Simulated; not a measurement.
# Simulated STM of Pd(100)-p(2x2)-P, hollow site

What would an STM show on Pd(100)-p(2x2)-P, hollow site at several biases?

Calculated with an electronic-structure code; plane-wave DFT, r2SCAN, built-in PAW, in the first sound run; inputs show where later runs differ.

## (1) The starting structure

The cell holds 17 atoms: 16 Pd and 1 P. Cell: a = 5.501 Å, b = 5.501 Å, c = 24.419 Å, α = 90.0°, β = 90.0°, γ = 90.0°. Vacuum lies along c.

## (2) Relaxation

The structure is relaxed first, because levels and dipoles at a surface follow the positions of the outer atoms.

Input file input.yaml:

```yaml
crystal:
  lattice:
    - [5.5012907576, 0.0, 0.0]
    - [0.0, 5.5012907576, 0.0]
    - [0.0, 0.0, 24.4194996056]
  atoms:
    - { symbol: Pd, position: [0.25, 0.25, 0.3480824807] }
    - { symbol: Pd, position: [0.25, 0.75, 0.3480824807] }
    - { symbol: Pd, position: [0.75, 0.25, 0.3480824807] }
    - { symbol: Pd, position: [0.75, 0.75, 0.3480824807] }
    - { symbol: Pd, position: [0.0, 0.0, 0.4277319425] }
    - { symbol: Pd, position: [0.0, 0.5, 0.4277319425] }
    - { symbol: Pd, position: [0.5, 0.0, 0.4277319425] }
    - { symbol: Pd, position: [0.5, 0.5, 0.4277319425] }
    - { symbol: Pd, position: [0.25, 0.25, 0.5073814042] }
    - { symbol: Pd, position: [0.25, 0.75, 0.5073814042] }
    - { symbol: Pd, position: [0.75, 0.25, 0.5073814042] }
    - { symbol: Pd, position: [0.75, 0.75, 0.5073814042] }
    - { symbol: Pd, position: [0.0, 0.0, 0.587030866] }
    - { symbol: Pd, position: [0.0, 0.5, 0.587030866] }
    - { symbol: Pd, position: [0.5, 0.0, 0.587030866] }
    - { symbol: Pd, position: [0.5, 0.5, 0.587030866] }
    - { symbol: P, position: [0.25, 0.25, 0.6519175193] }
kpoints:
  mp_grid: { grid: [5, 5, 1] }
hamiltonian:
  xc: r2scan
scf:
  occupations: { method: fermi_dirac, width: 0.1 }
  convergence: { dr2_threshold: 1.0e-08 }
efield:
  axis: 3
  dipole_correction: true
  ramp_position: 0.97
  ramp_width: 0.06
relax:
  f_tol: 0.015
  max_steps: 90
  constraints: [{ sites: [0, 1, 2, 3, 4, 5, 6, 7] }]
output:
  write_potential: true
  write_density: true
  volumetric_format: npy
```

Command:

```
dft run input.yaml --threads 4 --pin off --max-ram 12288MiB --backend cpu --events-out ev --progress --plain --runs-dir out
```

Numbers of over 12 decimals in the logs are rounded to 6 here.

The log of the run:

```text
Engine: dft, aarch64-unknown-linux-gnu
Pseudopotentials: kind: paw
Pseudopotential: Pd, paw, valence charge 18, recommended cutoff 500 eV (meta_gga), Pd.paw
Pseudopotential: P, paw, valence charge 5, recommended cutoff 500 eV (meta_gga), P.paw
Functional definition: r2SCAN
  parameter k0 = 0.174
  parameter k1 = 0.065
  parameter a1 = 4.9479
  exchange = r2scan_x(k0 = k0, k1 = k1, a1 = a1)
  correlation = r2scan_c
Crystal: 17 atoms, lattice volume = 739.037 Å³
Basis set: ecut = 500 eV, 18693 PW (Γ), exchange–correlation on 180×180×720 points (64 copies of the dense FFT grid, shifted against one another)
Bands: 176, of which v1, the nominal top of the filled ones, is band 147 counted from 1 (146 counted from 0)
Symmetry: 8 space group operations
Space group: P4mm (ITA 99), of the structure as read, at distance tolerance 9.0e-5 Å
k-points: 6 of 25
Non-local potential: Pd, projectors of the file, l = 0: 2, l = 1: 2, l = 2: 2, l = 3: 1
Non-local potential: P, projectors of the file, l = 0: 2, l = 1: 2, l = 2: 2
PAW form: soft (Blöchl's): semilocal exchange-correlation on the pseudo side does not see the compensation charge
PAW frozen core: Pd, regenerated for the run's functional (the file was generated under x = pbe(κ = 0.804, μ = 0.219515), c = pbe(β = 0.066725))
PAW frozen core: P, regenerated for the run's functional (the file was generated under x = pbe(κ = 0.804, μ = 0.219515), c = pbe(β = 0.066725))
PAW one-centre angular grid: Pd, 590 points (default); XC on 160 Gauss nodes
PAW one-centre angular grid: P, 302 points (default); XC on 160 Gauss nodes
Initial density: superposition of atomic densities (neutral atoms: chi_scale 0, normalization atom), corrected by the library's trained network
Initial wavefunctions: pseudopotential atomic-orbital guess
Functional: x = r2scan, c = r2scan; τ floored in thin density (d = 2e-4 eV/Å³)
SCF iter   1: F=—  HF=-112526.622837 eV  |F-HF|=—  |Δ(HF+E_count)|=         —  Δρ=1.22e-2  dr2=1.95e0  dr2_τ=1.66e-1  ethr=1.77e-3  p=-0.002 e·Å  D=-5.48e-4 V/Å  ΔV_dip=0.01 eV  dr2_dipole=1.98e-1  V_vac-E_F(+/−)=5.22/5.21 eV  ⟨swp⟩=7.2  Hψ=4755  notcnv=0  defer=69
efield: sawtooth ramp at fractional position 0.9700 (set: `efield.ramp_position`, or a place that a band, a saddle search or an elastic batch's reference lends), width 0.0600; the density the first Hamiltonian is built on has a dipole p = -0.002 e·Å; the dipole correction subtracts the counter field D = -5.48e-4 V/Å, which shifts the + side's vacuum level by +0.01 eV against the − side's; the planar-averaged density in the ramp window peaks in size at 1.3e-5 e/Å³
preconditioner: auto → LDOS  [metal: Δε(μ)=0.025 eV  Ē_g=7.155 eV  σ=0.100 eV  W_gap=0.06  n_scr=142 (ndim 8)  ℏωp=17.5 eV  f_vac=0.604  D(μ)=27.41/eV (n_scr^D=216)  β→1.0]
SCF iter   2: F=—  HF=-112527.001128 eV  |F-HF|=—  |Δ(HF+E_count)|=   3.78e-1  Δρ=1.21e-2  dr2=1.01e0  dr2_τ=5.54e-2  ethr=6.65e-4  p=-0.046 e·Å  D=-1.12e-2 V/Å  ΔV_dip=0.27 eV  dr2_dipole=7.96e-4  V_vac-E_F(+/−)=5.35/5.07 eV  ⟨swp⟩=3.0  Hψ=1809  notcnv=0  defer=81
SCF iter   3: F=—  HF=-112526.747412 eV  |F-HF|=—  |Δ(HF+E_count)|=   2.54e-1  Δρ=2.01e-3  dr2=1.51e-1  dr2_τ=6.52e-3  ethr=3.46e-4  p=-0.040 e·Å  D=-9.86e-3 V/Å  ΔV_dip=0.24 eV  dr2_dipole=1.01e-3  V_vac-E_F(+/−)=5.32/5.08 eV  ⟨swp⟩=2.0  Hψ=1554  notcnv=0  defer=81
SCF iter   4: F=—  HF=-112526.741735 eV  |F-HF|=—  |Δ(HF+E_count)|=   5.68e-3  Δρ=1.34e-3  dr2=3.11e-2  dr2_τ=2.50e-4  ethr=5.16e-5  p=-0.042 e·Å  D=-1.02e-2 V/Å  ΔV_dip=0.25 eV  dr2_dipole=5.76e-6  V_vac-E_F(+/−)=5.34/5.09 eV  ⟨swp⟩=2.0  Hψ=1667  notcnv=0  defer=81
SCF iter   5: F=—  HF=-112526.741151 eV  |F-HF|=—  |Δ(HF+E_count)|=   5.84e-4  Δρ=5.33e-4  dr2=1.24e-2  dr2_τ=1.16e-4  ethr=1.06e-5  p=-0.047 e·Å  D=-1.15e-2 V/Å  ΔV_dip=0.28 eV  dr2_dipole=5.12e-4  V_vac-E_F(+/−)=5.34/5.06 eV  ⟨swp⟩=1.7  Hψ=1066  notcnv=0  defer=81
SCF iter   6: F=—  HF=-112526.741079 eV  |F-HF|=—  |Δ(HF+E_count)|=   7.19e-5  Δρ=1.80e-4  dr2=1.41e-3  dr2_τ=2.10e-5  ethr=4.23e-6  p=-0.047 e·Å  D=-1.16e-2 V/Å  ΔV_dip=0.28 eV  dr2_dipole=2.78e-4  V_vac-E_F(+/−)=5.35/5.06 eV  ⟨swp⟩=1.2  Hψ=980  notcnv=0  defer=81
SCF iter   7: F=—  HF=-112526.741122 eV  |F-HF|=—  |Δ(HF+E_count)|=   4.31e-5  Δρ=8.60e-5  dr2=1.13e-4  dr2_τ=3.52e-6  ethr=4.82e-7  p=-0.046 e·Å  D=-1.13e-2 V/Å  ΔV_dip=0.28 eV  dr2_dipole=1.18e-5  V_vac-E_F(+/−)=5.35/5.07 eV  ⟨swp⟩=2.2  Hψ=1271  notcnv=0  defer=81
SCF iter   8: F=—  HF=-112526.741109 eV  |F-HF|=—  |Δ(HF+E_count)|=   1.30e-5  Δρ=4.73e-5  dr2=2.98e-5  dr2_τ=5.92e-7  ethr=3.86e-8  p=-0.046 e·Å  D=-1.12e-2 V/Å  ΔV_dip=0.27 eV  dr2_dipole=2.17e-8  V_vac-E_F(+/−)=5.35/5.07 eV  ⟨swp⟩=2.0  Hψ=1477  notcnv=0  defer=81
SCF iter   9: F=—  HF=-112526.741118 eV  |F-HF|=—  |Δ(HF+E_count)|=   8.83e-6  Δρ=2.91e-5  dr2=1.61e-5  dr2_τ=4.66e-7  ethr=1.02e-8  p=-0.046 e·Å  D=-1.12e-2 V/Å  ΔV_dip=0.27 eV  dr2_dipole=3.24e-7  V_vac-E_F(+/−)=5.35/5.07 eV  ⟨swp⟩=2.0  Hψ=1480  notcnv=0  defer=81
SCF iter  10: F=—  HF=-112526.740779 eV  |F-HF|=—  |Δ(HF+E_count)|=   3.39e-4  Δρ=1.54e-5  dr2=4.29e-6  dr2_τ=9.07e-8  ethr=5.49e-9  p=-0.046 e·Å  D=-1.12e-2 V/Å  ΔV_dip=0.27 eV  dr2_dipole=6.00e-8  V_vac-E_F(+/−)=5.35/5.07 eV  ⟨swp⟩=2.0  Hψ=1482  notcnv=0  defer=81
SCF iter  11: F=—  HF=-112526.740779 eV  |F-HF|=—  |Δ(HF+E_count)|=   2.40e-8  Δρ=6.64e-6  dr2=5.80e-7  dr2_τ=1.24e-8  ethr=1.46e-9  p=-0.046 e·Å  D=-1.12e-2 V/Å  ΔV_dip=0.27 eV  dr2_dipole=5.76e-9  V_vac-E_F(+/−)=5.35/5.07 eV  ⟨swp⟩=2.3  Hψ=1446  notcnv=0  defer=81
SCF iter  12: F=—  HF=-112526.740779 eV  |F-HF|=—  |Δ(HF+E_count)|=   2.11e-8  Δρ=2.32e-6  dr2=8.28e-8  dr2_τ=2.86e-9  ethr=1.98e-10  p=-0.046 e·Å  D=-1.12e-2 V/Å  ΔV_dip=0.27 eV  dr2_dipole=4.02e-9  V_vac-E_F(+/−)=5.35/5.07 eV  ⟨swp⟩=2.0  Hψ=1297  notcnv=0  defer=81
SCF iter  13: F=-112526.740779 eV  HF=-112526.740779 eV  |F-HF|=2.04e-8  |Δ(HF+E_count)|=   1.61e-8  Δρ=1.05e-6  dr2=8.14e-9  dr2_τ=3.26e-10  ethr=3.41e-12  p=-0.046 e·Å  D=-1.12e-2 V/Å  ΔV_dip=0.27 eV  dr2_dipole=3.57e-10  V_vac-E_F(+/−)=5.35/5.07 eV  ⟨swp⟩=8.0  Hψ=7387  notcnv=0
SCF 1 converged in 13 iterations: F = -112526.740779 eV  dr2 = 8.14e-9
  greatest PAW one-centre occupation: 1.003 electrons in one spin orbital (limit 2), on the Pd atom at site 0 (counted from 0), in its partial waves of l = 0
relax step   1: F+E_penalty+E_count = -112526.74077893 eV  Δ(F+E_penalty+E_count) = +0.000e0 eV  max|allowed force component| = 3.222e0 eV/Å  Δτ_max = 0.0000 Å  (13 SCF iters, accepted)
Initial density: handed on by an earlier stage of this run
Initial wavefunctions: those handed on with the density
[...]
efield: sawtooth ramp at fractional position 0.9700 (kept from the solve that this one continues, or follows in the run), width 0.0600; the density the first Hamiltonian is built on has a dipole p = -0.031 e·Å; the dipole correction subtracts the counter field D = -7.50e-3 V/Å, which shifts the + side's vacuum level by +0.18 eV against the − side's; the planar-averaged density in the ramp window peaks in size at 1.1e-6 e/Å³
preconditioner: auto → LDOS  [metal: Δε(μ)=0.019 eV  Ē_g=7.276 eV  σ=0.100 eV  W_gap=0.05  n_scr=142 (ndim 8)  ℏωp=17.5 eV  f_vac=0.608  D(μ)=23.73/eV (n_scr^D=158)  β→1.0]
iter 2 met the thresholds in force, and the SCF goes on: an eigenvalue changes by 8.32 meV, over its tolerance of 3.16 meV (output.eigenvalues, Limitations)
SCF iter   2: F=-112527.669286 eV  HF=-112527.669286 eV  |F-HF|=6.91e-9  |Δ(HF+E_count)|=   7.64e-9  Δρ=5.37e-7  dr2=3.88e-9  dr2_τ=1.15e-10  ethr=2.94e-12  p=-0.031 e·Å  D=-7.50e-3 V/Å  ΔV_dip=0.18 eV  dr2_dipole=9.65e-15  V_vac-E_F(+/−)=5.24/5.05 eV  ⟨swp⟩=8.2  Hψ=6148  notcnv=0
iter 3 met the thresholds in force, and the SCF goes on: an eigenvalue changes by 7.74 meV, over its tolerance of 3.16 meV (output.eigenvalues, Limitations)
SCF iter   3: F=-112527.669286 eV  HF=-112527.669286 eV  |F-HF|=6.55e-9  |Δ(HF+E_count)|=   1.38e-9  Δρ=3.55e-7  dr2=2.26e-9  dr2_τ=5.75e-11  ethr=1.32e-12  p=-0.031 e·Å  D=-7.50e-3 V/Å  ΔV_dip=0.18 eV  dr2_dipole=2.50e-11  V_vac-E_F(+/−)=5.24/5.05 eV  ⟨swp⟩=6.0  Hψ=6144  notcnv=0
Mixer restart at iter 3: flushing history
SCF iter   4: F=-112527.669285 eV  HF=-112527.669286 eV  |F-HF|=9.93e-7  |Δ(HF+E_count)|=   2.98e-8  Δρ=3.60e-6  dr2=7.73e-7  dr2_τ=7.28e-9  ethr=1.00e-12  p=-0.031 e·Å  D=-7.51e-3 V/Å  ΔV_dip=0.18 eV  dr2_dipole=2.32e-7  V_vac-E_F(+/−)=5.24/5.05 eV  ⟨swp⟩=3.0  Hψ=2303  notcnv=0  κ⁻¹=1.0e0(r=1)
SCF iter   5: F=-112527.669285 eV  HF=-112527.669286 eV  |F-HF|=9.49e-7  |Δ(HF+E_count)|=   4.09e-9  Δρ=3.27e-6  dr2=7.11e-7  dr2_τ=6.00e-9  ethr=1.00e-12  p=-0.031 e·Å  D=-7.50e-3 V/Å  ΔV_dip=0.18 eV  dr2_dipole=2.47e-7  V_vac-E_F(+/−)=5.24/5.05 eV  ⟨swp⟩=2.7  Hψ=1492  notcnv=0  κ⁻¹=1.7e-2(r=2)
SCF iter   6: F=-112527.669286 eV  HF=-112527.669286 eV  |F-HF|=6.87e-9  |Δ(HF+E_count)|=   1.65e-8  Δρ=6.91e-7  dr2=7.05e-9  dr2_τ=2.60e-10  ethr=1.00e-12  p=-0.031 e·Å  D=-7.50e-3 V/Å  ΔV_dip=0.18 eV  dr2_dipole=3.04e-10  V_vac-E_F(+/−)=5.24/5.05 eV  ⟨swp⟩=8.0  Hψ=7106  notcnv=0
SCF 8 converged in 6 iterations: F = -112527.669286 eV  dr2 = 7.05e-9
NSCF: frozen V_eff on 6 k-points
the band table was solved once a step of the walk had ended and its energy, with any forces and stress, was formed, with the checks that follow a solve (3962 applications of the Hamiltonian). They found nothing against the state; the energy, forces and stress were not computed again (output.eigenvalues in the input reference)
WARN: The output density's exchange-correlation potential varies sharply where the density is thin. Do not read a vacuum level from v_tot or v_xc, or from such a field of the output density. On a cell that repeats whose density bears no net charge and no dipole along the vacuum's axis use v_es (v_loc + v_h of the components); under efield.dipole_correction with no amplitude use v_es + v_field, which holds any externa [...]
SCF converged after 6 iterations
an eigenvalue changed by more than its tolerance at an iteration that met the thresholds in force, so the SCF went on 2 times, its first undamped step at iteration 3: the last check found none over its tolerance
Free energy (F): -112527.669286 eV
Harris-Foulkes:  -112527.669286 eV  (|F-HF|=6.87e-9)
Internal energy: -112526.904265 eV  (E = F + TS)
E sigma→0 (E₀):  -112527.286775 eV
Entropy (-TS):   -0.765021 eV (-45.001 meV/atom)
Fermi energy:    3.078407 eV
Dipole field:    D = -0.007491 V/Å  (p = -0.030594 e·Å, saw-weighted, corrected)
Work function:   Φ+ = 5.2352 eV   Φ− = 5.0523 eV
Levels:          The Fermi level and band energies are counted from a zero that moves with the ramp; work functions are not
--- Per-component energies (eV) ---
  E_band       = -7208.728099
  E_kinetic    = 8316.434788
  E_local      = -506797.164423  (includes V_loc(G=0)·N_el)
  E_nonlocal   = 3521.646064
  E_hartree    = 248414.865967
  E_xc         = -2614.621768
  E_vxc        = -3774.824684  (∫ρ·V_xc dr)
  E_paw        = -60934.808719  (= ΣΔE_a)
  E_vpaw       = -5580.776019  (= ΣTr[D̂ρ^β])
  E_aug_tail   = 0.001745  (compensation charges beyond the density's cutoff)
  E_vtau       = 277.753493  (kinetic-family band-sum trace: ∫τ·v_τ [+ j·A + Jᵃ·Aᵃ] dr)
  E_efield     = 0.000115  (sawtooth field / dipole correction)
  E_vefield    = -1.513961  (∫n·V_field dr)
  E_ewald      = 197574.066195
  E_core_change = -7.324227  (= ΣΔE_core)
  E_smearing   = -0.765021  (= −TS)
  E_closure    = 0.000000  (closes the sum)
  Σ components = -112527.669286   (vs F -112527.669286, Δ=0.00e0)
--- Forces (eV/Å), atoms counted from 1 ---
  atom   1  Pd    -0.00000000     0.00000000    -0.03074520
  atom   2  Pd    -0.00000000     0.00000000    -0.00552214
  atom   3  Pd     0.00000000     0.00000000    -0.00552214
  atom   4  Pd    -0.00000000     0.00000000     0.02843624
  atom   5  Pd     0.01945647     0.01945647     0.00364766
  atom   6  Pd     0.01945647    -0.01945647     0.00364766
  atom   7  Pd    -0.01945647     0.01945647     0.00364766
  atom   8  Pd    -0.01945647    -0.01945647     0.00364766
  atom   9  Pd     0.00000000     0.00000000     0.00161112
  atom  10  Pd    -0.00000000     0.00000000    -0.00045457
  atom  11  Pd    -0.00000000     0.00000000    -0.00045457
  atom  12  Pd    -0.00000000     0.00000000    -0.00014988
  atom  13  Pd    -0.00011118    -0.00011118    -0.00033923
  atom  14  Pd    -0.00011118     0.00011118    -0.00033923
  atom  15  Pd     0.00011118    -0.00011118    -0.00033923
  atom  16  Pd     0.00011118     0.00011118    -0.00033923
  atom  17  P      0.00000000     0.00000000    -0.00043605
  max |Σ_I F_I| component: 3.49e-6 eV/Å
--- Band table (eV; the first three rows and the last of 6) ---
  k-point 0: bands = [... 143 lower, 3.0661, 3.2184, 3.4203, 3.4376, 3.5162, 3.7519, 4.2368, 4.2368, ... 25 higher]
  k-point 1: bands = [... 143 lower, 2.9394, 3.0910, 3.1149, 3.1555, 3.2191, 3.4337, 3.5978, 3.8406, ... 25 higher]
  k-point 2: bands = [... 143 lower, 2.8550, 2.9557, 3.0073, 3.0136, 3.1088, 3.1518, 3.2402, 3.9888, ... 25 higher]
  k-point 5: bands = [... 143 lower, 2.5286, 2.6376, 2.9058, 2.9559, 2.9579, 3.0199, 3.2036, 3.3105, ... 25 higher]
--- Relaxed structure (7 steps of the walk, 7 accepted, 0 SCFs on fresh bases) ---
  F+E_penalty+E_count = -112527.66928568 eV   max|allowed force component| = 1.602e-3 eV/Å
  atoms:
    - { symbol: Pd, position: [0.250000, 0.250000, 0.348082] }
    - { symbol: Pd, position: [0.250000, 0.750000, 0.348082] }
    - { symbol: Pd, position: [0.750000, 0.250000, 0.348082] }
    - { symbol: Pd, position: [0.750000, 0.750000, 0.348082] }
    - { symbol: Pd, position: [0.0, 0.0, 0.427732] }
    - { symbol: Pd, position: [0.0, 0.500000, 0.427732] }
    - { symbol: Pd, position: [0.500000, 0.0, 0.427732] }
    - { symbol: Pd, position: [0.500000, 0.500000, 0.427732] }
    - { symbol: Pd, position: [0.250000, 0.250000, 0.507950] }
    - { symbol: Pd, position: [0.250000, 0.750000, 0.508657] }
    - { symbol: Pd, position: [0.750000, 0.250000, 0.508657] }
    - { symbol: Pd, position: [0.750000, 0.750000, 0.508497] }
    - { symbol: Pd, position: [-0.00524172, -0.00524172, 0.591516] }
    - { symbol: Pd, position: [-0.00524172, 0.505242, 0.591516] }
    - { symbol: Pd, position: [0.505242, -0.00524172, 0.591516] }
    - { symbol: Pd, position: [0.505242, 0.505242, 0.591516] }
    - { symbol: P, position: [0.250000, 0.250000, 0.633329] }
```

The job ended after 8.8 min (4 threads of Arm Neoverse V1, shared host; peak memory 4.6 GiB; 35 min of CPU time).

Relaxation path:

```csv
step,energy less that of the first step (eV),largest force component (eV/Å)
1,0.0000,3.2220
2,-0.6750,1.7921
3,-0.8745,0.7999
4,-0.9162,0.2371
5,-0.9265,0.0863
6,-0.9284,0.0205
7,-0.9285,0.0016
```

The run keeps the 8 symmetry operations that it works with, so distortions that break them were not tested.

The atoms that moved most (Å):

```
atom      dx      dy      dz  length
 P17   0.000   0.000  -0.454   0.454
Pd16   0.029   0.029   0.110   0.117
Pd15   0.029  -0.029   0.110   0.117
Pd14  -0.029   0.029   0.110   0.117
Pd13  -0.029  -0.029   0.110   0.117
Pd10   0.000   0.000   0.031   0.031
Pd11   0.000   0.000   0.031   0.031
Pd12   0.000   0.000   0.027   0.027
```

Numbers from this step:

- energy at zero smearing: -112527.2868 eV
- work function, upper face: 5.235 eV
- work function, lower face: 5.052 eV
- dipole along the normal: -0.03059 e·Å
- step between the vacuum levels: 0.1829 eV

The relaxation took 7 steps and lowered the energy by 0.93 eV; the largest force on the free atoms ends at 0.0016 eV/Å.

The work function of the upper face is 5.24 eV.

(Continued in part 2 of 4.)

[Logs are printed without paths, hosts, clocks, repeated set-up lines and the standing remarks that a program may print on its own settings, such as how far it seeks lower states.]

[Hosts, paths, dates, database ids (printed as entryN), source tags and the programs' standing remarks are cut or masked in the printed files.]
